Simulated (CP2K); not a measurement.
# Core excitations of hydroxyacetaldehyde, part 2 of 2

Aim: the absorption lines of gas-phase hydroxyacetaldehyde (C K and O K edges), atom by atom, and how they depend on functional, basis and the core-level correction.

CP2K 2026.2; core excitations of hydroxyacetaldehyde by linear-response TDDFT with core-valence separation.

So far. Step 2 (Geometry): The optimisation converged. Bond lengths (Å): O1–C2 1.219, C2–C3 1.516, C3–O4 1.436, O–H 0.973, C–H 1.100 to 1.118. Step 4 (GW2X correction, C K edge): Against PBEh(45%) in aug-cc-pVDZ, the leading lines move by +7.01 eV (C2, to 288.41) and +6.53 eV (C3, to 290.13).

### 5. O K edge, PBEh(45%), aug-cc-pVDZ

Level of this step: core excitations by linear-response TDDFT with core-valence separation, all-electron GAPW, PBEh(45%) (CP2K).

One atom of each bonding pattern is excited: O1 (bonded to C) and O4 (bonded to C and H).

Input file run.inp:

```
&GLOBAL
  PROJECT mol
  RUN_TYPE ENERGY
  PRINT_LEVEL LOW
  PREFERRED_DIAG_LIBRARY SCALAPACK
&END GLOBAL
&FORCE_EVAL
  &DFT
    BASIS_SET_FILE_NAME EMSL_BASIS_SETS
    POTENTIAL_FILE_NAME POTENTIAL
    AUTO_BASIS RI_XAS MEDIUM
    CHARGE 0
    &MGRID
      CUTOFF 300
      REL_CUTOFF 50
      NGRIDS 5
    &END MGRID
    &QS
      METHOD GAPW
    &END QS
    &POISSON
      PERIODIC NONE
      PSOLVER WAVELET
    &END POISSON
    &SCF
      SCF_GUESS RESTART
      EPS_SCF 1.0E-07
      MAX_SCF 60
    &END SCF
    &XC
      &XC_FUNCTIONAL
        &HYB_GGA_XC_PBEH
          _BETA 0.45
        &END HYB_GGA_XC_PBEH
      &END XC_FUNCTIONAL
      &HF
        FRACTION 0.45
        &MEMORY
          MAX_MEMORY 4800
        &END MEMORY
      &END HF
    &END XC
    &XAS_TDP
      &DONOR_STATES
        DEFINE_EXCITED BY_INDEX
        ATOM_LIST 1 4
        STATE_TYPES 1s 1s
        N_SEARCH 4
        LOCALIZE
      &END DONOR_STATES
      TAMM_DANCOFF T
      N_EXCITED 30
      GRID O 150 200
      &KERNEL
        RI_REGION 3
        &XC_FUNCTIONAL
          &HYB_GGA_XC_PBEH
            _BETA 0.45
          &END HYB_GGA_XC_PBEH
        &END XC_FUNCTIONAL
        &EXACT_EXCHANGE
          FRACTION 0.45
        &END EXACT_EXCHANGE
      &END KERNEL
    &END XAS_TDP
    &LOCALIZE
    &END LOCALIZE
  &END DFT
  &SUBSYS
    &CELL
      ABC 12 12 12
      PERIODIC NONE
    &END CELL
    &TOPOLOGY
      &CENTER_COORDINATES
      &END CENTER_COORDINATES
    &END TOPOLOGY
    &COORD
      O    -1.911628    0.443947   -0.375577
      C    -1.000139   -0.186526    0.133066
      C     0.413180    0.343720    0.275857
      O     1.309319   -0.569583   -0.376679
      H    -1.139950   -1.243775    0.468709
      H     0.707211    0.355792    1.336243
      H     0.475516    1.365946   -0.127556
      H     1.146491   -0.509521   -1.334063
    &END COORD
    &KIND O
      BASIS_SET aug-cc-pVDZ
      POTENTIAL ALL
    &END KIND
    &KIND C
      BASIS_SET aug-cc-pVDZ
      POTENTIAL ALL
    &END KIND
    &KIND H
      BASIS_SET aug-cc-pVDZ
      POTENTIAL ALL
    &END KIND
  &END SUBSYS
&END FORCE_EVAL
```

The run is started by

```bash
> OMP_NUM_THREADS=2 cp2k.psmp -i run.inp -o run.out
```

Numbers of over 12 decimals in the logs are rounded to 6 here.

Output:

```text
 [... SCF ...]
 Total energy:                                              -228.826582
 [...]
  # Start of calculations for donor state of type 1s for atom   1 of kind O
    The following localized MO(s) have been associated with the donor state(s)
    based on the overlap with the components of a minimal STO basis:
                                             Spin   MO index     overlap(sum)
                                                1          2          0.99638
[...]
Mulliken population analysis retricted to the associated MO(s) yields:
                                                  Spin  MO index     charge
                                                     1         1      0.998
    Calculations done:
    First singlet XAS excitation energy (eV):                529.817713
  !===========================================================================!
  !     End of TDDFPT driven X-rays absorption spectroscopy calculations      !
  !===========================================================================!
 ENERGY| Total FORCE_EVAL ( QS ) energy [hartree]           -228.826582
```

It took 12 s on 2 threads of Arm Neoverse V2, shared host; peak memory 1.2 GiB.

128 basis functions. The leading line of an atom is its first one with 35 % of the strongest within 2.5 eV of its lowest line over the strength cut. The first lines with a strength over 0.0015, states within 0.01 eV together:

| atom | energy (eV) | states | strength, one atom |
| --- | --- | --- | --- |
| O1 (bonded to C) | 526.27 | 1 | 0.0473 |
|  | 533.48 | 1 | 0.0033 |
|  | 534.09 | 1 | 0.0035 |
|  | 534.97 | 1 | 0.0023 |
|  | 535.62 | 1 | 0.0071 |
|  | 535.87 | 1 | 0.0034 |
|  | 535.91 | 1 | 0.0019 |
| O4 (bonded to C and H) | 529.82 | 1 | 0.0143 |
|  | 530.95 | 1 | 0.0246 |
|  | 532.52 | 1 | 0.0038 |
|  | 532.75 | 1 | 0.0071 |
|  | 532.91 | 1 | 0.0070 |
|  | 533.57 | 1 | 0.0078 |
|  | 533.66 | 1 | 0.0054 |

On this uncorrected scale the thresholds (GW2X ionisation energy less its shift, from the run below) lie at O1 533.5 and O4 533.9 eV; lines above them are discretised continuum.

Broadened with Gaussians of full width 0.5 eV, alike atoms added (oscillator strength per eV; rows of zeros left out):

```csv
E (eV),sum,O1,O4
525.75,0.005,0.005,0.000
526.00,0.040,0.040,0.000
526.25,0.088,0.088,0.000
526.50,0.049,0.049,0.000
526.75,0.007,0.007,0.000
529.25,0.001,0.000,0.001
529.50,0.009,0.000,0.009
529.75,0.025,0.000,0.025
530.00,0.019,0.000,0.019
530.25,0.004,0.000,0.004
530.50,0.005,0.000,0.005
530.75,0.030,0.000,0.030
531.00,0.044,0.000,0.044
531.25,0.017,0.000,0.017
531.50,0.002,0.000,0.002
531.75,0.001,0.001,0.000
532.00,0.002,0.001,0.000
532.25,0.005,0.001,0.004
532.50,0.017,0.001,0.016
532.75,0.029,0.002,0.027
533.00,0.022,0.002,0.020
533.25,0.015,0.004,0.011
533.50,0.029,0.007,0.022
533.75,0.026,0.006,0.020
534.00,0.020,0.010,0.011
534.25,0.027,0.008,0.019
534.50,0.023,0.003,0.020
534.75,0.020,0.005,0.015
535.00,0.024,0.006,0.018
535.25,0.020,0.008,0.012
535.50,0.022,0.015,0.007
535.75,0.025,0.019,0.006
536.00,0.018,0.012,0.006
536.25,0.015,0.009,0.007
536.50,0.016,0.010,0.007
536.75,0.016,0.011,0.005
537.00,0.016,0.011,0.005
537.25,0.018,0.009,0.009
537.50,0.015,0.007,0.007
537.75,0.017,0.013,0.004
538.00,0.019,0.015,0.004
538.25,0.014,0.010,0.004
538.50,0.009,0.007,0.003
538.75,0.007,0.005,0.002
539.00,0.006,0.002,0.004
539.25,0.008,0.000,0.007
539.50,0.009,0.001,0.008
539.75,0.010,0.005,0.004
540.00,0.014,0.011,0.002
```

### 6. GW2X correction, O K edge

Changed: GW2X switched on. The orbitals of the earlier run with this functional and basis are copied in, so most of the SCF is skipped.

Changes to run.inp since step 5:

```diff
@@ -64,2 +64,4 @@
       &END KERNEL
+      &GW2X
+      &END GW2X
     &END XAS_TDP
```

Output:

```text
 [... SCF ...]
 Total energy:                                              -228.826582
 [...]
  # Start of calculations for donor state of type 1s for atom   1 of kind O
    The following localized MO(s) have been associated with the donor state(s)
    based on the overlap with the components of a minimal STO basis:
                                             Spin   MO index     overlap(sum)
                                                1          2          0.99638
[...]
4                        0.000031
      Final GW2X shift for this donor MO (eV):   5.429199
    Calculations done:
    First singlet XAS excitation energy (eV):                535.246913
    Ionization potentials for XPS (GW2X):                    539.305863
  !===========================================================================!
  !     End of TDDFPT driven X-rays absorption spectroscopy calculations      !
  !===========================================================================!
 ENERGY| Total FORCE_EVAL ( QS ) energy [hartree]           -227.787965
```

Elapsed: 13 s, on 2 threads; peak memory 1.2 GiB; 22 s of CPU time.

The closing ENERGY line (-227.788 Ha) differs from the SCF total energy (-228.827 Ha); it is printed after the GW2X step and isn't used here.

Against PBEh(45%) in aug-cc-pVDZ, the leading lines move by +5.08 eV (O1, to 531.35) and +5.43 eV (O4, to 535.25).

```
atom  GW2X shift (eV)  core ionisation energy (eV)  leading line (eV)  term value (eV)
  O1             5.08                       538.61             531.35             7.26
  O4             5.43                       539.31             535.25             4.06
```

### 7. Another functional, C K edge

Changed: functional from PBEh(45%) to PBE.

Input file run.inp:

```
&GLOBAL
  PROJECT mol
  RUN_TYPE ENERGY
  PRINT_LEVEL LOW
  PREFERRED_DIAG_LIBRARY SCALAPACK
&END GLOBAL
&FORCE_EVAL
  &DFT
    BASIS_SET_FILE_NAME EMSL_BASIS_SETS
    POTENTIAL_FILE_NAME POTENTIAL
    AUTO_BASIS RI_XAS MEDIUM
    CHARGE 0
    &MGRID
      CUTOFF 300
      REL_CUTOFF 50
      NGRIDS 5
    &END MGRID
    &QS
      METHOD GAPW
    &END QS
    &POISSON
      PERIODIC NONE
      PSOLVER WAVELET
    &END POISSON
    &SCF
      SCF_GUESS ATOMIC
      EPS_SCF 1.0E-07
      MAX_SCF 60
    &END SCF
    &XC
      &XC_FUNCTIONAL
        &PBE
        &END PBE
      &END XC_FUNCTIONAL
    &END XC
    &XAS_TDP
      &DONOR_STATES
        DEFINE_EXCITED BY_INDEX
        ATOM_LIST 2 3
        STATE_TYPES 1s 1s
        N_SEARCH 4
        LOCALIZE
      &END DONOR_STATES
      TAMM_DANCOFF T
      N_EXCITED 30
      GRID C 150 200
      &KERNEL
        RI_REGION 3
        &XC_FUNCTIONAL
          &PBE
          &END PBE
        &END XC_FUNCTIONAL
      &END KERNEL
    &END XAS_TDP
    &LOCALIZE
    &END LOCALIZE
  &END DFT
  &SUBSYS
    &CELL
      ABC 12 12 12
      PERIODIC NONE
    &END CELL
    &TOPOLOGY
      &CENTER_COORDINATES
      &END CENTER_COORDINATES
    &END TOPOLOGY
    &COORD
      O    -1.911628    0.443947   -0.375577
      C    -1.000139   -0.186526    0.133066
      C     0.413180    0.343720    0.275857
      O     1.309319   -0.569583   -0.376679
      H    -1.139950   -1.243775    0.468709
      H     0.707211    0.355792    1.336243
      H     0.475516    1.365946   -0.127556
      H     1.146491   -0.509521   -1.334063
    &END COORD
    &KIND O
      BASIS_SET aug-cc-pVDZ
      POTENTIAL ALL
    &END KIND
    &KIND C
      BASIS_SET aug-cc-pVDZ
      POTENTIAL ALL
    &END KIND
    &KIND H
      BASIS_SET aug-cc-pVDZ
      POTENTIAL ALL
    &END KIND
  &END SUBSYS
&END FORCE_EVAL
```

Output:

```text
 [... SCF ...]
 Total energy:                                              -228.815965
 [...]
  # Start of calculations for donor state of type 1s for atom   2 of kind C
    The following localized MO(s) have been associated with the donor state(s)
    based on the overlap with the components of a minimal STO basis:
                                             Spin   MO index     overlap(sum)
                                                1          3          0.99390
[...]
Mulliken population analysis retricted to the associated MO(s) yields:
                                                  Spin  MO index     charge
                                                     1         4      0.989
    Calculations done:
    First singlet XAS excitation energy (eV):                268.585739
  !===========================================================================!
  !     End of TDDFPT driven X-rays absorption spectroscopy calculations      !
  !===========================================================================!
 ENERGY| Total FORCE_EVAL ( QS ) energy [hartree]           -228.815965
```

Elapsed: 30 s, on 2 threads; peak memory 0.98 GiB.

Against PBEh(45%) in aug-cc-pVDZ, the leading lines move by -11.73 eV (C2, to 269.67) and -13.09 eV (C3, to 270.51); the strength of C2's goes from 0.0682 to 0.0364. The next line of C2 over the strength cut lies 1.65 eV higher, against 5.35.

### 8. Another basis, C K edge

Changed: basis from aug-cc-pVDZ to aug-pc-1.

Input file run.inp:

```
&GLOBAL
  PROJECT mol
  RUN_TYPE ENERGY
  PRINT_LEVEL LOW
  PREFERRED_DIAG_LIBRARY SCALAPACK
&END GLOBAL
&FORCE_EVAL
  &DFT
    BASIS_SET_FILE_NAME EMSL_BASIS_SETS
    POTENTIAL_FILE_NAME POTENTIAL
    AUTO_BASIS RI_XAS MEDIUM
    CHARGE 0
    &MGRID
      CUTOFF 300
      REL_CUTOFF 50
      NGRIDS 5
    &END MGRID
    &QS
      METHOD GAPW
    &END QS
    &POISSON
      PERIODIC NONE
      PSOLVER WAVELET
    &END POISSON
    &SCF
      SCF_GUESS ATOMIC
      EPS_SCF 1.0E-07
      MAX_SCF 60
    &END SCF
    &XC
      &XC_FUNCTIONAL
        &HYB_GGA_XC_PBEH
          _BETA 0.45
        &END HYB_GGA_XC_PBEH
      &END XC_FUNCTIONAL
      &HF
        FRACTION 0.45
        &MEMORY
          MAX_MEMORY 4800
        &END MEMORY
      &END HF
    &END XC
    &XAS_TDP
      &DONOR_STATES
        DEFINE_EXCITED BY_INDEX
        ATOM_LIST 2 3
        STATE_TYPES 1s 1s
        N_SEARCH 4
        LOCALIZE
      &END DONOR_STATES
      TAMM_DANCOFF T
      N_EXCITED 30
      GRID C 150 200
      &KERNEL
        RI_REGION 3
        &XC_FUNCTIONAL
          &HYB_GGA_XC_PBEH
            _BETA 0.45
          &END HYB_GGA_XC_PBEH
        &END XC_FUNCTIONAL
        &EXACT_EXCHANGE
          FRACTION 0.45
        &END EXACT_EXCHANGE
      &END KERNEL
    &END XAS_TDP
    &LOCALIZE
    &END LOCALIZE
  &END DFT
  &SUBSYS
    &CELL
      ABC 12 12 12
      PERIODIC NONE
    &END CELL
    &TOPOLOGY
      &CENTER_COORDINATES
      &END CENTER_COORDINATES
    &END TOPOLOGY
    &COORD
      O    -1.911628    0.443947   -0.375577
      C    -1.000139   -0.186526    0.133066
      C     0.413180    0.343720    0.275857
      O     1.309319   -0.569583   -0.376679
      H    -1.139950   -1.243775    0.468709
      H     0.707211    0.355792    1.336243
      H     0.475516    1.365946   -0.127556
      H     1.146491   -0.509521   -1.334063
    &END COORD
    &KIND O
      BASIS_SET aug-pc-1
      POTENTIAL ALL
    &END KIND
    &KIND C
      BASIS_SET aug-pc-1
      POTENTIAL ALL
    &END KIND
    &KIND H
      BASIS_SET aug-pc-1
      POTENTIAL ALL
    &END KIND
  &END SUBSYS
&END FORCE_EVAL
```

Output:

```text
 [... SCF ...]
 Total energy:                                              -228.759863
 [...]
  # Start of calculations for donor state of type 1s for atom   2 of kind C
    The following localized MO(s) have been associated with the donor state(s)
    based on the overlap with the components of a minimal STO basis:
                                             Spin   MO index     overlap(sum)
                                                1          3          0.99581
[...]
Mulliken population analysis retricted to the associated MO(s) yields:
                                                  Spin  MO index     charge
                                                     1         4      0.996
    Calculations done:
    First singlet XAS excitation energy (eV):                283.339025
  !===========================================================================!
  !     End of TDDFPT driven X-rays absorption spectroscopy calculations      !
  !===========================================================================!
 ENERGY| Total FORCE_EVAL ( QS ) energy [hartree]           -228.759863
```

Elapsed: 40 s, on 2 threads; peak memory 1.3 GiB.

Against PBEh(45%) in aug-cc-pVDZ, the leading lines move by -0.27 eV (C2, to 281.13) and -0.26 eV (C3, to 283.34); the strength of C2's goes from 0.0682 to 0.0717.

```
                       atom  energy (eV)  states  strength, one atom
  C2 (bonded to C, O and H)       281.13       1              0.0717
                                  286.49       1              0.0147
                                  286.98       1              0.0041
                                  287.29       1              0.0025
C3 (bonded to C, O and 2 H)       283.34       1              0.0076
                                  285.23       1              0.0165
                                  285.65       1              0.0195
                                  286.09       1              0.0173
```

### 9. Another basis, O K edge

Changed: basis from aug-cc-pVDZ to 6-31G*.

Changes to run.inp since step 5:

```diff
@@ -25,3 +25,3 @@
     &SCF
-      SCF_GUESS RESTART
+      SCF_GUESS ATOMIC
       EPS_SCF 1.0E-07
@@ -88,3 +88,3 @@
     &KIND O
-      BASIS_SET aug-cc-pVDZ
+      BASIS_SET 6-31G*
       POTENTIAL ALL
@@ -92,3 +92,3 @@
     &KIND C
-      BASIS_SET aug-cc-pVDZ
+      BASIS_SET 6-31G*
       POTENTIAL ALL
@@ -96,3 +96,3 @@
     &KIND H
-      BASIS_SET aug-cc-pVDZ
+      BASIS_SET 6-31G*
       POTENTIAL ALL
```

Output:

```text
 [... SCF ...]
 Total energy:                                              -228.777314
 [...]
  # Start of calculations for donor state of type 1s for atom   1 of kind O
    The following localized MO(s) have been associated with the donor state(s)
    based on the overlap with the components of a minimal STO basis:
                                             Spin   MO index     overlap(sum)
                                                1          2          0.99856
[...]
Mulliken population analysis retricted to the associated MO(s) yields:
                                                  Spin  MO index     charge
                                                     1         1      0.999
    Calculations done:
    First singlet XAS excitation energy (eV):                529.784170
  !===========================================================================!
  !     End of TDDFPT driven X-rays absorption spectroscopy calculations      !
  !===========================================================================!
 ENERGY| Total FORCE_EVAL ( QS ) energy [hartree]           -228.777314
```

Run time: 24 s. Hardware: 2 threads; peak memory 1 GiB.

Against PBEh(45%) in aug-cc-pVDZ, the leading lines move by -0.03 eV (O1, to 526.24) and -0.04 eV (O4, to 529.78). The next line of O1 over the strength cut lies 8.53 eV higher, against 7.21.

| atom | energy (eV) | states | strength, one atom |
| --- | --- | --- | --- |
| O1 (bonded to C) | 526.24 | 1 | 0.0473 |
|  | 534.77 | 1 | 0.0060 |
|  | 535.17 | 1 | 0.0133 |
|  | 537.96 | 1 | 0.0094 |
| O4 (bonded to C and H) | 529.78 | 1 | 0.0172 |
|  | 531.38 | 1 | 0.0352 |
|  | 533.52 | 1 | 0.0258 |
|  | 535.38 | 1 | 0.0022 |

### 10. The C K edge level by level

```csv
level,exact exchange (%),C2 (eV),C3 (eV)
PBE,0,269.67,270.51
PBEh(45%),45,281.40,283.60
PBEh(45%) + GW2X,45,288.41,290.13
```

Leading lines.

### 11. The O K edge level by level

```
           level  exact exchange (%)  O1 (eV)  O4 (eV)
       PBEh(45%)                  45   526.27   529.82
PBEh(45%) + GW2X                  45   531.35   535.25
```

Leading lines.

### 12. What came out

```
C 1s ionisation energy, PBEh(45%) + GW2X  : C2 295.83 and C3 294.37 eV
O 1s ionisation energy, PBEh(45%) + GW2X  : O1 538.61 and O4 539.31 eV
C K edge, leading lines, PBEh(45%) + GW2X : C2 288.41 eV and C3 290.13 eV
O K edge, leading lines, PBEh(45%) + GW2X : O1 531.35 eV and O4 535.25 eV
```

At the C K edge the leading line of C2 moves from 269.7 eV (PBE) to 281.4 eV (PBEh(45%)); with GW2X it lies at 288.4 eV (PBEh(45%)). At PBEh(45%) + GW2X the leading lines run from C2 (bonded to C, O and H) to C3 (bonded to C, O and 2 H) over 1.72 eV. At PBEh(45%) + GW2X the leading lines run from O1 (bonded to C) to O4 (bonded to C and H) over 3.90 eV. Lines are vertical, at one geometry, with no vibrational structure. GW2X ionisation energies and lines can be off by 1 to 2 eV either way, and a good line position may hide errors that cancel. These values hold no scalar relativity, about 0.1 eV for C 1s. Rydberg lines, and the discretised continuum above threshold, depend on the basis and the box.

[Banner, clock and machine lines of the logs are left out without a mark of their own.]

[Logs are printed without paths, hosts, clocks, repeated set-up lines and the standing remarks that a program may print on its own settings, such as how far it seeks lower states.]

[Hosts, paths, dates, database ids (printed as entryN), source tags and the programs' standing remarks are cut or masked in the printed files.]
